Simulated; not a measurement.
# From PBEsol to G0W0: Ba2SrTi3O9 (perovskite [001] superlattice) (P4mm), part 3 of 3

Wanted: the gap of Ba2SrTi3O9 (perovskite [001] superlattice) (P4mm) with a many-body correction, and the time that it takes.

PBEsol, then G0W0 on it, plane waves, PAW. Known limits of the many-body steps: finite bands, screening cutoff and k mesh; no spin-orbit coupling in G0W0.

So far. Step 3 (Bands along the symmetry lines): Over mesh and path the gap is 1.851 eV, from k = (0.500, 0.500, 0.500) to k = Γ. The least direct gap found is 2.236 eV, at k = Γ. Step 4 (G0W0 on the 6×6×2 mesh): Over 17 of 20 irreducible mesh points the G0W0 gap is 3.495 eV, from k = (-0.500, -0.500, -0.500) to k = Γ. The PBEsol gap of this run on the mesh is 1.851 eV. The relaxed cell has a = 3.935, c = 11.979 Å (conventional setting).

The structure was built from a prototype and need not be the compound's stable phase.

## (5) Spin-orbit coupling

This run has two-component orbitals with spin-orbit coupling.

This step: DFT, PBEsol with spin-orbit coupling, plane waves, PAW; PAW set soft_1.

input.yaml

```yaml
crystal:
  lattice:
    - [3.9349802706, 0.0, 0.0]
    - [0.0, 3.9349802706, 0.0]
    - [0.0, 0.0, 11.9786531724]
  atoms:
    - { symbol: Sr, position: [0.0, 0.0, 0.084275811] }
    - { symbol: O, position: [0.5, 0.5, 0.076645523] }
    - { symbol: Ti, position: [0.5, 0.5, 0.2485044074] }
    - { symbol: O, position: [0.5, 0.0, 0.2366435965] }
    - { symbol: O, position: [0.0, 0.5, 0.2366435965] }
    - { symbol: Ba, position: [0.0, 0.0, 0.4133352158] }
    - { symbol: O, position: [0.5, 0.5, 0.40474618] }
    - { symbol: Ti, position: [0.5, 0.5, 0.586817754] }
    - { symbol: O, position: [0.5, 0.0, 0.5765820441] }
    - { symbol: O, position: [0.0, 0.5, 0.5765820441] }
    - { symbol: Ba, position: [0.0, 0.0, 0.751359634] }
    - { symbol: O, position: [0.5, 0.5, 0.7421782604] }
    - { symbol: Ti, position: [0.5, 0.5, 0.9242476745] }
    - { symbol: O, position: [0.5, 0.0, 0.9159179191] }
    - { symbol: O, position: [0.0, 0.5, 0.9159179191] }
kpoints:
  mp_grid: { grid: [6, 6, 2] }
  band_path:
    path:
      - [0.0, 0.0, 0.0]
      - [0.0, 0.5, 0.0]
      - [0.5, 0.5, 0.0]
      - [0.0, 0.0, 0.5]
      - [0.0, 0.5, 0.5]
      - [0.5, 0.5, 0.5]
    npoints: 1
hamiltonian:
  xc: pbesol
  pseudopotentials: { kind: paw_fr, paw: { folder: soft_1 }, xc_functional: pbe }
scf:
  occupations: { method: fixed }
  n_extra_bands: 18
magnetization:
  noncollinear: true
  spin_orbit: true
output:
  eigenvalues: true
  forces: true
  stress: true
```

Started as:

```bash
dft run input.yaml --threads 3 --pin off --max-ram 92160MiB --backend cuda --events-out ev --progress --plain --runs-dir out --devices 1 --max-vram 13GiB
```

Numbers of over 12 decimals in the logs are rounded to 6 here.

Output:

```text
[...]
GPUs: using 1 of 1 available (devices: 1).
[...]
non-collinear run that drives no moment, with spin-orbit: no starting moment large enough to seed its density (crystal.atoms[].spin), no starting occupations that ask for one, no magnetisation constraint and no magnetic field, so the semilocal B_xc is pinned to zero
[...]
GPU FFT provider: cuFFT
GPU libraries: cuBLAS 13.8.2, cuFFT 12.4.0, cuSOLVER 12.3.4
Crystal: 15 atoms, lattice volume = 185.478 Å³
Basis set: ecut = 420 eV, 3633 PW (Γ), exchange–correlation on 54×54×162 points (8 copies of the dense FFT grid, shifted against one another)
Bands: 138, of which v1, the nominal top of the filled ones, is band 120 counted from 1 (119 counted from 0)
Symmetry: 8 space group operations + 8 with time reversal
[...]
k-points: 20 of 72
Projection manifold: j_resolved (fully-relativistic pseudo-atomic orbitals)
[...]
GPU buffer pool allocated for 59049 grid points (all kernels)
[...]
SCF iter   1: F=—  HF=-27724.028991 eV  |F-HF|=—  |Δ(HF+E_count)|=         —  Δρ=5.52e-2  dr2=6.90e0  dr2_m=0.00e0 (ungated)  ethr=3.10e-3  |M|=0.00e0 ∫|m|=0.00e0 μB  |m|>n=0.0e0 m-floor=0.0e0 τ_xc=0.0e0  β_m=0.30  ⟨swp⟩=5.0  Hψ=11244  notcnv=0  defer=245
[...]
spin=Noncollinear: Resta preconditioning applied to the charge; magnetization (m_x, m_y, m_z) channels mix plain (no charge-response kernel on spin).
[...]
site 14: m = (+0.0000, +0.0000, +0.0000) μB, |m| = 0.0000 μB  (R = 0.81 Å)
Free energy (F): -27722.680744 eV
[...]
Internal energy: -27722.680744 eV  (E = F + TS)
E sigma→0 (E₀):  -27722.680744 eV
Fermi energy:    10.274251 eV
[...]
--- Forces (eV/Å), atoms counted from 1 ---
  atom   1  Sr     0.00000000     0.00000000     0.00056907
  atom   2  O      0.00000000     0.00000000    -0.00337748
  atom   3  Ti     0.00000000     0.00000000     0.00479988
  atom   4  O      0.00000000     0.00000000    -0.00167107
  atom   5  O      0.00000000     0.00000000    -0.00167107
  atom   6  Ba     0.00000000     0.00000000    -0.00005820
  atom   7  O      0.00000000     0.00000000    -0.00593167
  atom   8  Ti    -0.00000000     0.00000000    -0.00515805
[...]
atom  12  O      0.00000000     0.00000000    -0.00172665
  atom  13  Ti     0.00000000     0.00000000     0.00128692
  atom  14  O      0.00000000     0.00000000     0.00292654
  atom  15  O     -0.00000000     0.00000000     0.00292654
  max |Σ_I F_I| component: 6.08e-5 eV/Å
--- Stress (GPa, compression-positive) ---
       -0.033271       0.000000       0.000000
        0.000000      -0.033271       0.000000
        0.000000       0.000000      -0.010583
  P = ⅓ Tr σ = -0.0257 GPa (-0.257 kbar)
--- Band table (eV; the first three rows and the last of 20) ---
  k-point 0: bands = [... 116 lower, 9.8957, 9.8957, 9.9283, 9.9283, 12.1243, 12.1243, 12.2129, 12.2129, ... 14 higher]
  k-point 1: bands = [... 116 lower, 9.8016, 9.8016, 9.8708, 9.8708, 12.1521, 12.1521, 12.1653, 12.1653, ... 14 higher]
  k-point 2: bands = [... 116 lower, 9.6346, 9.6539, 9.7701, 9.8042, 12.4332, 12.4392, 12.6818, 12.6885, ... 14 higher]
  k-point 19: bands = [... 116 lower, 10.2255, 10.2255, 10.2743, 10.2743, 14.1748, 14.1748, 14.1855, 14.1855, ... 14 higher]
[key lines of the parts left out:]
SCF converged after 12 iterations
Magnetization: |M| = 0.0000 μB,  M = (+0.0000, +0.0000, +0.0000) μB
```

It took 17 s on 1 × NVIDIA H100 80GB HBM3 (shared by 6 runs) with 3 threads of AMD EPYC 7R13 (Zen 3), shared host; peak memory 1.2 GiB; 24 s of CPU time.

Numbers from this step:

```
pressure             : -0.02571 GPa
gap                  : 1.850 eV
valence top at       : A
conduction bottom at : Γ
least direct gap     : 2.196 eV
```

Over mesh and listed points the gap is 1.850 eV, from k = (0.500, 0.500, 0.500) to k = Γ. The least direct gap found is 2.196 eV, at k = Γ. PBEsol+SOC against PBEsol: 1.850 − 1.851 = −0.001 eV, with the same mesh, set of files (read in its fully relativistic form for the spin-orbit run) and cutoff, and both edges at the same k points. The spin-orbit run sees mesh and listed points alone, so its gap is an upper bound: the coupling can move an edge off these points, the more so as this crystal has no centre of inversion, and the change over the zone, its sign included where it is small, is not known.

## (6) The runs together

Each gap is the least one over the points named; times are wall times on shared hosts, not benchmarks. A G0W0 time includes the run's own self-consistent start. Runs with listed points see these and the mesh alone, so an edge that moves elsewhere is missed. Rows marked * are further runs, not shown as steps, whose inputs differ from the G0W0 step on the same start in the columns given; solver thresholds can differ too. Symmetry makes (0.500, 0.500, 0.500) and (-0.500, -0.500, -0.500) one point.

```csv
level,mesh,"files, cutoff","bands summed, screening",points,gap (eV),valence top,conduction bottom,least direct gap (eV),time
PBEsol,6×6×2,"soft_1 PAW, 420 eV",-,mesh and path,1.851,"(0.500, 0.500, 0.500)",Γ,2.236,18 s
PBEsol+SOC,6×6×2,"soft_1 PAW, 420 eV",-,mesh and listed points,1.850,"(0.500, 0.500, 0.500)",Γ,2.196,17 s
G0W0@PBEsol*,6×6×2,"soft_1 PAW, 420 eV","217, 52 eV",17 of 20 irreducible mesh points,3.706,"(-0.500, -0.500, -0.500)",Γ,4.017,51 s
G0W0@PBEsol,6×6×2,"soft_1 PAW, 420 eV","684, 130 eV",17 of 20 irreducible mesh points,3.495,"(-0.500, -0.500, -0.500)",Γ,3.849,3.9 min
```

## (7) What came out

| Item | Value |
| --- | --- |
| PBEsol gap over mesh and path | 1.851 eV, from k = (0.500, 0.500, 0.500) to k = Γ |
| G0W0@PBEsol gap over 17 of 20 irreducible mesh points | 3.495 eV, from k = (-0.500, -0.500, -0.500) to k = Γ |
| PBEsol+SOC gap over mesh and listed points | 1.850 eV |
| GW settings | 6×6×2 mesh, 624 empty bands, screening to 130 eV, PAW set soft_1 files |
| known limits | finite bands, screening cutoff and k mesh; no spin-orbit coupling in G0W0 |

**Reading.** Over 17 of 20 irreducible mesh points the G0W0 gap is 3.495 eV, from k = (-0.500, -0.500, -0.500) to k = Γ. The PBEsol gap of this run on the mesh is 1.851 eV. The two states that bound the G0W0 gap lie that far apart at the start, so the correction of the gap is 3.495 − 1.851 = +1.644 eV. The valence state moves by 9.912 − 10.277 = −0.365 eV and the conduction state by 13.407 − 12.127 = +1.280 eV, on the run's own scale; with 217 bands the edge states move by −0.001 and +1.854 eV, so the split between the edges depends on the bands and cutoff. Both edges that PBEsol shows over mesh and path lie at k points where levels were corrected. Levels at other points were not corrected, so a lower G0W0 gap elsewhere in the zone is not ruled out. From 217 bands and 52 eV to 684 bands and 130 eV the gap moves by 3.495 − 3.706 = −0.211 eV; bands and screening cutoff rise together, so their parts are not told apart. Two runs can't test a law of convergence, so the limit is not known. PBEsol+SOC against PBEsol: 1.850 − 1.851 = −0.001 eV, with the same mesh, set of files (read in its fully relativistic form for the spin-orbit run) and cutoff, and both edges at the same k points. The spin-orbit run sees mesh and listed points alone, so its gap is an upper bound: the coupling can move an edge off these points, the more so as this crystal has no centre of inversion, and the change over the zone, its sign included where it is small, is not known. What spin-orbit coupling does to the G0W0 levels was not computed, so no sum with the G0W0 gap is formed. The G0W0 runs are scalar-relativistic. No pair of G0W0 runs that differ in the mesh alone is shown (6×6×2 is a supercell whose nearest images lie 24 Å apart), so the error from the mesh is not known here. G0W0 is shown with one set of atomic data (soft_1 PAW), so the error from the files is not known here.

[Paths, hosts, dates, memory and timing lines, banners, echoed tables and standing remarks are left out of the program output.]

[Logs are printed without paths, hosts, clocks, repeated set-up lines and the standing remarks that a program may print on its own settings, such as how far it seeks lower states.]

[Runs of the session that timed out or met a known fault of the program may be left out.]

[Cells called generated may have been cut or substituted from an entry of the Crystallography Open Database or the Materials Project.]

[Hosts, paths, dates, database ids (printed as entryN), source tags and the programs' standing remarks are cut or masked in the printed files.]

[Where an RPA ε∞ is given, it is that of the G0W0 mesh and is not shown converged in it. Names of k-points follow the symmetry that the program found, which can be lower than the space group named. Band edges on a path are those of the sampled points; other points can move an edge, and change direct to indirect where valleys lie close.]

[Hybrid gaps are those of their k-mesh and are not shown converged in it.]
